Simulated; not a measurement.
Records of electronic-structure calculations.

### Simulated STM of Pd(110)-(1x3)-F, hollow site

The cell holds 16 atoms: 15 Pd and 1 F. Cell: a = 11.670 Å, b = 2.751 Å, c = 23.001 Å, α = 90.0°, β = 90.0°, γ = 90.0°. Vacuum lies along c.

| Item | Value |
| --- | --- |
| method | plane-wave DFT, r2SCAN, built-in PAW; Tersoff-Hamann images (and 1 further level or step) |
| program | unnamed code |
| settings of one run | cutoff 600 eV, 6×22×1 k-mesh, Fermi-Dirac occupations, smearing width 0.05 eV, surface Pd(110)-(1x3)-F, hollow site, biases (-0.1, -0.5, -1, 0.1, 0.5, 1) V, heights (3, 5) Å, PAW set soft 2 |
| cost | 4 runs, 2 h in all on 4 threads of Arm Neoverse N1, shared host (the runs of this entry) |
| notes | This run has no spin polarisation although its electron count is odd. The program’s warnings: xc potential rough in thin density. Windows of 0.1 eV or less hold few states of the mesh, so their images are sensitive to sampling. The in-plane cell was held at the value typed in, not relaxed. Spin-orbit coupling is left out, which matters for the bands of elements this heavy. |
| work function | 5.44 eV |
| filled states, sample bias -0.1 V, setpoint the mean density at 3 Å | corrugation 0.43 Å, highest over F |
| filled states, sample bias -0.1 V, setpoint the mean density at 5 Å | corrugation 0.24 Å, highest over F |
| filled states, sample bias -0.5 V, setpoint the mean density at 3 Å | corrugation 0.33 Å, highest over F |
| filled states, sample bias -0.5 V, setpoint the mean density at 5 Å | corrugation 0.19 Å, highest over F |
| filled states, sample bias -1 V, setpoint the mean density at 3 Å | corrugation 0.23 Å, highest over Pd |
| filled states, sample bias -1 V, setpoint the mean density at 5 Å | corrugation 0.10 Å, highest over Pd |
| empty states, sample bias +0.1 V, setpoint the mean density at 3 Å | corrugation 0.31 Å, highest over F |
| empty states, sample bias +0.1 V, setpoint the mean density at 5 Å | corrugation 0.100 Å, highest over F |
| empty states, sample bias +0.5 V, setpoint the mean density at 3 Å | corrugation 0.35 Å, highest over Pd |
| empty states, sample bias +0.5 V, setpoint the mean density at 5 Å | corrugation 0.36 Å, highest over Pd |
| empty states, sample bias +1 V, setpoint the mean density at 3 Å | corrugation 0.86 Å, highest over Pd |
| empty states, sample bias +1 V, setpoint the mean density at 5 Å | corrugation 0.76 Å, highest over Pd |

The bright spots lie over F or, by bias and height, over Pd in the filled states and over F or, by bias and height, over Pd in the empty states, with corrugations from 0.100 to 0.86 Å. Between 3 and 5 Å the density falls as exp(−2κz) with κ from 1.15 to 1.35 Å⁻¹, so the current drops by a factor of 9.9 to 15 per ångström.

[Hosts, paths, dates, database ids (printed as entryN), source tags and the programs' standing remarks are cut or masked in the printed files.]
